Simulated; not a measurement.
```
A hypothetical structure for Sr2CrS4
1.0
    -2.23909    2.23909    7.52887
     2.23909   -2.23909    7.52887
     2.23909    2.23909   -7.52887
Sr Cr S
2 1 4
Direct
  0.35532 0.35532 0.00000
  0.64468 0.64468 0.00000
  0.00000 0.00000 0.00000
  0.16245 0.16245 0.00000
  0.83755 0.83755 0.00000
  0.00000 0.50000 0.50000
  0.50000 0.00000 0.50000
# method: DFT, PBEsol, plane-wave PAW, files of the set soft_1, scalar-relativistic, ferromagnetic start, cell and ions relaxed at zero pressure; PAW set soft_1 (and 1 further level or step)
# program: unnamed code
# settings of one run: cutoff 420 eV, 8×8×8 k-mesh, Fermi-Dirac occupations, smearing width 0.05 eV, collinear spin, PAW set soft 1, starting moments 0 0 3 0 0 0 0 μB
# cost: 2 runs, 2.6 min in all on 4 threads of Arm Neoverse V1, shared host (the runs of this entry)
# notes: The run is spin-polarised, with a total moment of 2.05 μB a cell (absolute 2.49). Bands cross the Fermi level, so it is a metal or semimetal at this level.
# space group, relaxed: I4/mmm
# conventional cell: a = 4.478, b = 4.478, c = 15.058 Å; α = 90.0°, β = 90.0°, γ = 90.0°
# volume per atom: 21.57 Å³ (guess 24.24)
# total moment: 2.05 μB in the cell of 7 atoms
```

[Logs are printed without paths, hosts, clocks, repeated set-up lines and the standing remarks that a program may print on its own settings, such as how far it seeks lower states.]

[Hosts, paths, dates, database ids (printed as entryN), source tags and the programs' standing remarks are cut or masked in the printed files.]
